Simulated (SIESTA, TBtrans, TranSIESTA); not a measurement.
# Green-function transport: 7 atomic layers of CdS(001), S-terminated, between Al(100) leads (relaxed at zero bias, lead layers held), part 3 of 4

Which level of theory is enough for the transmission of 7 atomic layers of CdS(001), S-terminated, between Al(100) leads (relaxed at zero bias, lead layers held)? The current runs along the third cell vector; the first and last atoms are layers of the leads.

SIESTA 5.4.2, TranSIESTA 5.4.2 and TBtrans 5.4.2; PBE, numerical atomic orbitals (DZP), PseudoDojo norm-conserving files converted to PSML; other levels are named step by step (the session's first sound run).

So far, conductance (G₀): step 5 (transmission at zero bias) 0.0387. Also open channels of the lead: step 5 3.17.

## (6) The junction at zero bias, case periodic cell

This step: PBE, numerical atomic orbitals (DZP), PseudoDojo norm-conserving files converted to PSML; periodic run of the junction (SIESTA 5.4.2).

Changed here: periodic cell. A periodic run needs no contour and no self-energies in its cycle; at zero bias it agrees with the open one where the leads screen well.

DEV.fdf reads:

```
SystemLabel DEV
NumberOfAtoms 33
NumberOfSpecies 3
%block ChemicalSpeciesLabel
  1 13 Al
  2 16 S
  3 48 Cd
%endblock ChemicalSpeciesLabel
LatticeConstant 1.0 Ang
%block LatticeVectors
  4.040000 0.000000 0.000000
  0.000000 4.040000 0.000000
  0.000000 0.000000 35.818251
%endblock LatticeVectors
AtomicCoordinatesFormat Ang
%block AtomicCoordinatesAndAtomicSpecies
  0.000000 0.000000 1.010000 1
  2.020000 2.020000 1.010000 1
  2.020000 0.000000 3.030000 1
  0.000000 2.020000 3.030000 1
  0.000000 0.000000 5.050000 1
  2.020000 2.020000 5.050000 1
  2.020000 0.000000 7.070000 1
  0.000000 2.020000 7.070000 1
  -0.000000 0.000000 8.902680 1
  2.020000 2.020000 8.990512 1
  2.020000 0.000000 10.715690 1
  0.000000 2.020000 10.870223 1
  -0.000000 -0.000000 12.531113 2
  2.020000 -0.000000 14.057623 3
  2.020000 2.020000 15.478435 2
  0.000001 2.020000 16.900902 3
  0.000000 -0.000000 18.323059 2
  2.020000 0.000001 19.750708 3
  2.020000 2.020000 21.288228 2
  2.020000 -0.000000 23.131112 1
  -0.000000 2.020000 22.957394 1
  -0.000000 0.000000 24.873840 1
  2.020000 2.020000 24.961454 1
  2.020000 0.000000 26.823425 1
  -0.000000 2.020000 26.824252 1
  0.000000 0.000000 28.748251 1
  2.020000 2.020000 28.748251 1
  2.020000 0.000000 30.768251 1
  0.000000 2.020000 30.768251 1
  0.000000 0.000000 32.788251 1
  2.020000 2.020000 32.788251 1
  2.020000 0.000000 34.808251 1
  0.000000 2.020000 34.808251 1
%endblock AtomicCoordinatesAndAtomicSpecies
XC.Functional GGA
XC.Authors PBE
PAO.BasisSize DZP
PAO.EnergyShift 0.01 Ry
PAO.SplitNorm 0.15
Mesh.Cutoff 250 Ry
ElectronicTemperature 300 K
Spin non-polarized
MaxSCFIterations 200
SCF.MustConverge true
SCF.DM.Tolerance 0.0001
SCF.H.Tolerance 0.001 eV
SCF.Mixer.Method Pulay
SCF.Mixer.Weight 0.05
SCF.Mixer.History 10
WriteMullikenPop 1
%block kgrid.MonkhorstPack
  6 0 0 0.0
  0 6 0 0.0
  0 0 2 0.0
%endblock kgrid.MonkhorstPack
%block TS.Elecs
  Left
  Right
%endblock TS.Elecs
%block TS.Elec.Left
  HS ELEC.TSHS
  DM-init bulk
  chemical-potential Left
  semi-inf-direction -A3
  electrode-position 1
  bulk true
  Eta 0.0001 eV
  Out-of-core true
  tbt.Out-of-core false
%endblock TS.Elec.Left
%block TS.Elec.Right
  HS ELEC.TSHS
  DM-init bulk
  chemical-potential Right
  semi-inf-direction +A3
  electrode-position end -1
  bulk true
  Eta 0.0001 eV
  Out-of-core true
  tbt.Out-of-core false
%endblock TS.Elec.Right
%block TS.ChemPots
  Left
  Right
%endblock TS.ChemPots
%block TS.ChemPot.Left
  mu V/2
  contour.eq
    begin
      C-Left
      T-Left
    end
%endblock TS.ChemPot.Left
%block TS.Contour.C-Left
  part circle
  from -130.0 eV + V/2 to -10 kT + V/2
  points 40
  method g-legendre
%endblock TS.Contour.C-Left
%block TS.Contour.T-Left
  part tail
  from prev to inf
  points 10
  method g-fermi
%endblock TS.Contour.T-Left
%block TS.ChemPot.Right
  mu -V/2
  contour.eq
    begin
      C-Right
      T-Right
    end
%endblock TS.ChemPot.Right
%block TS.Contour.C-Right
  part circle
  from -130.0 eV - V/2 to -10 kT - V/2
  points 40
  method g-legendre
%endblock TS.Contour.C-Right
%block TS.Contour.T-Right
  part tail
  from prev to inf
  points 10
  method g-fermi
%endblock TS.Contour.T-Right
TS.Elecs.Neglect.Principal true
TS.Contours.Eq.Pole 2.5 eV
%block TS.Contours.nEq
  neq
%endblock TS.Contours.nEq
%block TS.Contour.nEq.neq
  part line
  from -|V|/2 - 5 kT to |V|/2 + 5 kT
  delta 0.02 eV
  method mid-rule
%endblock TS.Contour.nEq.neq
Diag.ParallelOverK true
SaveElectrostaticPotential true
DM.UseSaveDM true
SolutionMethod diagon
TS.HS.Save true
```

Run with:

```console
$ OMP_NUM_THREADS=1 mpirun -n 4 siesta DEV.fdf > periodic.scf0.out
```

Output:

```text
[...]
initatomlists: Number of atoms, orbitals, and projectors:     33   447   594
siesta: k-grid: Number of k-points = 46
Attempting to read DM from file... Failed...
InitMesh: MESH = 40 x 40 x 360 = 576000
[...]
iscf     Eharris(eV)        E_KS(eV)     FreeEng(eV)     dDmax    Ef(eV) dHmax(eV)
[...]
scf:   19   -17148.933462   -17148.933450   -17148.953929  0.000142 -3.935902  0.003721
   scf:   20   -17148.933473   -17148.933462   -17148.953934  0.000182 -3.936144  0.001851
   scf:   21   -17148.933470   -17148.933466   -17148.953935  0.000110 -3.936250  0.001263
   scf:   22   -17148.933468   -17148.933467   -17148.953935  0.000059 -3.936293  0.000556
[...]
SCF Convergence by DM+H criterion
max |DM_out - DM_in|         :     0.0000587821
max |H_out - H_in|      (eV) :     0.0005562365
SCF cycle converged after 22 iterations
siesta:         Total =  -17148.933467
siesta:         Fermi =      -3.936293
Job completed
```

Run time: 2.5 min. Hardware: 4 MPI ranks of Arm Neoverse V2, shared host; peak memory 1.6 GiB.

Counted from each run's Fermi level, the end layer's on-site energies lie 0.089 eV from those of the bulk electrode, a step that scatters a little.

## (7) Transmission at zero bias, case periodic cell

This step: PBE, numerical atomic orbitals (DZP), PseudoDojo norm-conserving files converted to PSML; Hamiltonian of the periodic cell between leads' self-energies (TBtrans 5.4.2).

TBT.fdf reads:

```
TS.Voltage 0 eV
TBT.HS DEV.TSHS
%block TBT.k
  12 0 0 0.0
  0 12 0 0.0
  0 0 1 0.0
%endblock TBT.k
%block TBT.Contour.line
  from -0.62 eV to 0.62 eV
  delta 0.04 eV
  method mid-rule
%endblock TBT.Contour.line
TBT.T.Bulk true
TBT.DOS.Gf true
TBT.T.Eig 0
TBT.Elecs.Eta 0.0001 eV
%include DEV.fdf
```

Run with:

```console
$ OMP_NUM_THREADS=1 mpirun -n 4 tbtrans TBT.fdf > periodic.tbt0.out
```

Output:

```text
[set-up: chosen lines alone; mixer, timer, moment and ruler lines and repeats of a warning are left out throughout]
                           *  WELCOME TO TBtrans  *
reinit: Reading from file TBT.fdf
reinit: System Label: DEV
tbt: Number of transport k-points = 74
tbt: Electronic temperature (reference)             =  300.0000 K
tbt: No applied bias
tbt:           >> Electrodes <<
tbt: >> Left
tbt:   Chemical shift                               =    0.000000 eV
tbt:   Electronic temperature                       =  300.000000 K
[...]
tbt:   Electronic temperature                       =  300.000000 K
tbt:   Electrode self-energy imaginary Eta          =  0.1000E-03 eV
ts:              >> TBtrans contour <<
 Left principal cell is perfect!
 Right principal cell is perfect!
Region (17): [A]-device
  [ 9 -- 25 ]
  [ 1 -- 8 ]
  [ 9 -- 14 ]
  [ 26 -- 33 ]
  [ 19 -- 25 ]
Region (4): [TRI] device region
tbt: [memory] sum of electrode and sparse: 21.567 MB
tbt: Estimated file size of DEV.TBT.nc: 3.946 MB
[...]
Currents (ensure entire Fermi function window):
Left -> Right, V [V] / I [A]:  0.00000     V /  0.00000     A
Left -> Right, V [V] / P [W]:  0.00000     V /  0.00000     W
```

Elapsed: 71 s, on 4 MPI ranks; peak memory 0.25 GiB.

One spin. Transmission against energy, zero at the Fermi level:

energy (eV), transmission and a bar from the least value:
```
   -0.600     0.0176 
   -0.560     0.0186 #
   -0.520     0.0211 ##
   -0.480     0.0317 #########
   -0.440     0.0354 ############
   -0.400     0.0385 ##############
   -0.360     0.0313 #########
   -0.320     0.0242 ####
   -0.280     0.0218 ###
   -0.240     0.0195 #
   -0.200     0.0201 ##
   -0.160     0.0269 ######
   -0.120     0.0257 #####
   -0.080     0.0202 ##
   -0.040     0.0630 ##############################
    0.000     0.0310 #########
    0.040     0.0277 #######
    0.080     0.0272 ######
    0.120     0.0225 ###
    0.160     0.0189 #
    0.200     0.0245 #####
    0.240     0.0507 ######################
    0.280     0.0347 ###########
    0.320     0.0294 ########
    0.360     0.0325 ##########
    0.400     0.0366 #############
    0.440     0.0545 ########################
    0.480     0.0479 ####################
    0.520     0.0530 #######################
    0.560     0.0588 ###########################
    0.600     0.0626 ##############################
```

The conductance is 0.0350 G0, 9.8 % under that of the case PBE, DZP. That is a thermal mean; T at the Fermi level itself gives 0.0310 G0, and T(E) is not smooth near it. Per area that is a resistance of 0.0603 Ω µm².

## (8) The junction at zero bias, case basis SZP, periodic cell

This step: PBE, numerical atomic orbitals (SZP), PseudoDojo norm-conserving files converted to PSML; periodic run of the junction (SIESTA 5.4.2).

Changed here: basis SZP, periodic cell. A smaller basis is cheaper as a rule and a larger one more complete; the conductance shows what that is worth. The electrode was run again at this level first.

DEV.fdf: that of step 6 with these lines changed.

```diff
@@ -52,3 +52,3 @@
 XC.Authors PBE
-PAO.BasisSize DZP
+PAO.BasisSize SZP
 PAO.EnergyShift 0.01 Ry
```

Run with:

```console
$ OMP_NUM_THREADS=1 mpirun -n 4 siesta DEV.fdf > szp.scf0.out
```

Output:

```text
[...]
initatomlists: Number of atoms, orbitals, and projectors:     33   309   594
siesta: k-grid: Number of k-points = 46
Attempting to read DM from file... Failed...
InitMesh: MESH = 40 x 40 x 360 = 576000
[...]
iscf     Eharris(eV)        E_KS(eV)     FreeEng(eV)     dDmax    Ef(eV) dHmax(eV)
[...]
scf:   21   -17140.304040   -17140.304027   -17140.327090  0.000130 -3.887812  0.003822
   scf:   22   -17140.304036   -17140.304032   -17140.327090  0.000047 -3.887989  0.003316
   scf:   23   -17140.304035   -17140.304033   -17140.327091  0.000014 -3.888032  0.002942
   scf:   24   -17140.304044   -17140.304038   -17140.327092  0.000084 -3.888111  0.000991
[...]
SCF Convergence by DM+H criterion
max |DM_out - DM_in|         :     0.0000840514
max |H_out - H_in|      (eV) :     0.0009906587
SCF cycle converged after 24 iterations
siesta:         Total =  -17140.304038
siesta:         Fermi =      -3.888111
Job completed
```

It took 88 s on 4 MPI ranks; peak memory 1.3 GiB.

Counted from each run's Fermi level, the end layer's on-site energies lie 0.088 eV from those of the bulk electrode, a step that scatters a little. The largest force on an atom between the electrode layers is 0.67 eV/Å.

## (9) Transmission at zero bias, case basis SZP, periodic cell

This step: PBE, numerical atomic orbitals (SZP), PseudoDojo norm-conserving files converted to PSML; Hamiltonian of the periodic cell between leads' self-energies (TBtrans 5.4.2).

TBT.fdf is that of step 7.

Run with:

```console
$ OMP_NUM_THREADS=1 mpirun -n 4 tbtrans TBT.fdf > szp.tbt0.out
```

Output:

```text
[set-up: chosen lines alone; mixer, timer, moment and ruler lines and repeats of a warning are left out throughout]
                           *  WELCOME TO TBtrans  *
reinit: Reading from file TBT.fdf
reinit: System Label: DEV
tbt: Number of transport k-points = 74
tbt: Electronic temperature (reference)             =  300.0000 K
tbt: No applied bias
tbt:           >> Electrodes <<
tbt: >> Left
tbt:   Chemical shift                               =    0.000000 eV
tbt:   Electronic temperature                       =  300.000000 K
[...]
tbt:   Electronic temperature                       =  300.000000 K
tbt:   Electrode self-energy imaginary Eta          =  0.1000E-03 eV
ts:              >> TBtrans contour <<
 Left principal cell is perfect!
 Right principal cell is perfect!
Region (17): [A]-device
  [ 9 -- 25 ]
  [ 1 -- 8 ]
  [ 9 -- 14 ]
  [ 26 -- 33 ]
  [ 19 -- 25 ]
Region (4): [TRI] device region
tbt: [memory] sum of electrode and sparse: 12.783 MB
tbt: Estimated file size of DEV.TBT.nc: 2.737 MB
[...]
Currents (ensure entire Fermi function window):
Left -> Right, V [V] / I [A]:  0.00000     V /  0.00000     A
Left -> Right, V [V] / P [W]:  0.00000     V /  0.00000     W
```

It took 26 s on 4 MPI ranks; peak memory 0.24 GiB.

One spin. Table of transmission by energy, zero at the Fermi level:

```
energy (eV)  transmission
     -0.600        0.0169
     -0.560        0.0141
     -0.520        0.0153
     -0.480        0.0216
     -0.440        0.0278
     -0.400        0.0289
     -0.360        0.0272
     -0.320        0.0202
     -0.280        0.0154
     -0.240        0.0141
     -0.200        0.0121
     -0.160        0.0120
     -0.120        0.0162
     -0.080        0.0165
     -0.040        0.0461
      0.000        0.0209
      0.040        0.0158
      0.080        0.0275
      0.120        0.0112
      0.160        0.0350
      0.200        0.0182
      0.240        0.0363
      0.280        0.0358
      0.320        0.0219
      0.360        0.0167
      0.400        0.0179
      0.440        0.0236
      0.480        0.0285
      0.520        0.0263
      0.560        0.0307
      0.600        0.0385
```

The conductance is 0.0244 G0, 0.63 times that of the case PBE, DZP. That is a thermal mean; T at the Fermi level itself gives 0.0209 G0, and T(E) is not smooth near it. Per area that is a resistance of 0.0864 Ω µm².

## (10) The junction at zero bias, case functional LDA, periodic cell

This step: LDA, numerical atomic orbitals (DZP), PseudoDojo norm-conserving files converted to PSML; periodic run of the junction (SIESTA 5.4.2).

Changed here: functional LDA, periodic cell. The functional moves the levels of the channel against the Fermi level. The electrode was run again at this level first.

DEV.fdf: that of step 8 with these lines changed.

```diff
@@ -50,5 +50,5 @@
 %endblock AtomicCoordinatesAndAtomicSpecies
-XC.Functional GGA
-XC.Authors PBE
-PAO.BasisSize SZP
+XC.Functional LDA
+XC.Authors PW92
+PAO.BasisSize DZP
 PAO.EnergyShift 0.01 Ry
```

Run with:

```console
$ OMP_NUM_THREADS=1 mpirun -n 4 siesta DEV.fdf > lda.scf0.out
```

Output:

```text
[...]
initatomlists: Number of atoms, orbitals, and projectors:     33   447   594
siesta: k-grid: Number of k-points = 46
Attempting to read DM from file... Failed...
InitMesh: MESH = 40 x 40 x 360 = 576000
[...]
iscf     Eharris(eV)        E_KS(eV)     FreeEng(eV)     dDmax    Ef(eV) dHmax(eV)
[...]
scf:   20   -17179.775110   -17179.775104   -17179.791280  0.000098 -4.174244  0.002639
   scf:   21   -17179.775122   -17179.775113   -17179.791283  0.000193 -4.174393  0.001454
   scf:   22   -17179.775119   -17179.775116   -17179.791284  0.000095 -4.174445  0.001256
   scf:   23   -17179.775121   -17179.775119   -17179.791285  0.000075 -4.174522  0.000583
[...]
SCF Convergence by DM+H criterion
max |DM_out - DM_in|         :     0.0000754195
max |H_out - H_in|      (eV) :     0.0005834169
SCF cycle converged after 23 iterations
siesta:         Total =  -17179.775119
siesta:         Fermi =      -4.174522
Job completed
```

The job ended after 2.6 min (4 MPI ranks; peak memory 1.6 GiB).

Counted from each run's Fermi level, the end layer's on-site energies lie 0.097 eV from those of the bulk electrode, a step that scatters a little.

## (11) Transmission at zero bias, case functional LDA, periodic cell

This step: LDA, numerical atomic orbitals (DZP), PseudoDojo norm-conserving files converted to PSML; Hamiltonian of the periodic cell between leads' self-energies (TBtrans 5.4.2).

TBT.fdf is that of step 9.

Run with:

```console
$ OMP_NUM_THREADS=1 mpirun -n 4 tbtrans TBT.fdf > lda.tbt0.out
```

Output:

```text
[set-up: chosen lines alone; mixer, timer, moment and ruler lines and repeats of a warning are left out throughout]
                           *  WELCOME TO TBtrans  *
reinit: Reading from file TBT.fdf
reinit: System Label: DEV
tbt: Number of transport k-points = 74
tbt: Electronic temperature (reference)             =  300.0000 K
tbt: No applied bias
tbt:           >> Electrodes <<
tbt: >> Left
tbt:   Chemical shift                               =    0.000000 eV
tbt:   Electronic temperature                       =  300.000000 K
[...]
tbt:   Electronic temperature                       =  300.000000 K
tbt:   Electrode self-energy imaginary Eta          =  0.1000E-03 eV
ts:              >> TBtrans contour <<
 Left principal cell is perfect!
 Right principal cell is perfect!
Region (17): [A]-device
  [ 9 -- 25 ]
  [ 1 -- 8 ]
  [ 9 -- 14 ]
  [ 26 -- 33 ]
  [ 19 -- 25 ]
Region (4): [TRI] device region
tbt: [memory] sum of electrode and sparse: 21.567 MB
tbt: Estimated file size of DEV.TBT.nc: 3.946 MB
[...]
Currents (ensure entire Fermi function window):
Left -> Right, V [V] / I [A]:  0.00000     V /  0.00000     A
Left -> Right, V [V] / P [W]:  0.00000     V /  0.00000     W
```

Run time: 71 s. Hardware: 4 MPI ranks; peak memory 0.27 GiB.

One spin. The transmission by energy, zero at the Fermi level:

energy (eV), transmission and a bar from the least value:
```
   -0.600     0.0262 #####
   -0.560     0.0267 #####
   -0.520     0.0175 
   -0.480     0.0308 #######
   -0.440     0.0357 ##########
   -0.400     0.0438 ##############
   -0.360     0.0392 ###########
   -0.320     0.0328 ########
   -0.280     0.0275 #####
   -0.240     0.0259 ####
   -0.200     0.0290 ######
   -0.160     0.0380 ###########
   -0.120     0.0368 ##########
   -0.080     0.0348 #########
   -0.040     0.0406 ############
    0.000     0.0603 ######################
    0.040     0.0394 ###########
    0.080     0.0383 ###########
    0.120     0.0396 ############
    0.160     0.0293 ######
    0.200     0.0310 #######
    0.240     0.0518 ##################
    0.280     0.0411 ############
    0.320     0.0422 #############
    0.360     0.0453 ###############
    0.400     0.0516 ##################
    0.440     0.0638 ########################
    0.480     0.0625 ########################
    0.520     0.0701 ############################
    0.560     0.0747 ##############################
    0.600     0.0748 ##############################
```

The conductance is 0.0461 G0, 19 % over that of the case PBE, DZP. That is a thermal mean; T at the Fermi level itself gives 0.0603 G0, and T(E) is not smooth near it. Per area that is a resistance of 0.0457 Ω µm².

## (12) Self-consistent junction, 0 V

This step: PBE, numerical atomic orbitals (DZP), PseudoDojo norm-conserving files converted to PSML; periodic run of the junction (SIESTA 5.4.2).

 The transverse mesh named in this case acts in the transmission step alone.

DEV.fdf: that of step 10 with these lines changed.

```diff
@@ -50,4 +50,4 @@
 %endblock AtomicCoordinatesAndAtomicSpecies
-XC.Functional LDA
-XC.Authors PW92
+XC.Functional GGA
+XC.Authors PBE
 PAO.BasisSize DZP
```

Run with:

```console
$ OMP_NUM_THREADS=1 mpirun -n 4 siesta DEV.fdf > dense.scf0.out
```

Output:

```text
[...]
initatomlists: Number of atoms, orbitals, and projectors:     33   447   594
siesta: k-grid: Number of k-points = 46
Attempting to read DM from file... Failed...
InitMesh: MESH = 40 x 40 x 360 = 576000
[...]
iscf     Eharris(eV)        E_KS(eV)     FreeEng(eV)     dDmax    Ef(eV) dHmax(eV)
[...]
scf:   19   -17148.933462   -17148.933450   -17148.953929  0.000142 -3.935902  0.003721
   scf:   20   -17148.933473   -17148.933462   -17148.953934  0.000182 -3.936144  0.001851
   scf:   21   -17148.933470   -17148.933466   -17148.953935  0.000110 -3.936250  0.001263
   scf:   22   -17148.933468   -17148.933467   -17148.953935  0.000059 -3.936293  0.000556
[...]
SCF Convergence by DM+H criterion
max |DM_out - DM_in|         :     0.0000587821
max |H_out - H_in|      (eV) :     0.0005562365
SCF cycle converged after 22 iterations
siesta:         Total =  -17148.933467
siesta:         Fermi =      -3.936293
Job completed
```

The job ended after 2.6 min (4 MPI ranks; peak memory 1.6 GiB).

Counted from each run's Fermi level, the end layer's on-site energies lie 0.089 eV from those of the bulk electrode, a step that scatters a little.

(Continued in part 4 of 4.)

[Logs are printed without paths, hosts, clocks, repeated set-up lines and the standing remarks that a program may print on its own settings, such as how far it seeks lower states.]

[Hosts, paths, dates, database ids (printed as entryN), source tags and the programs' standing remarks are cut or masked in the printed files.]

[The hand estimate by Mott's formula is printed only where it lies within 25 % of the full integral.]
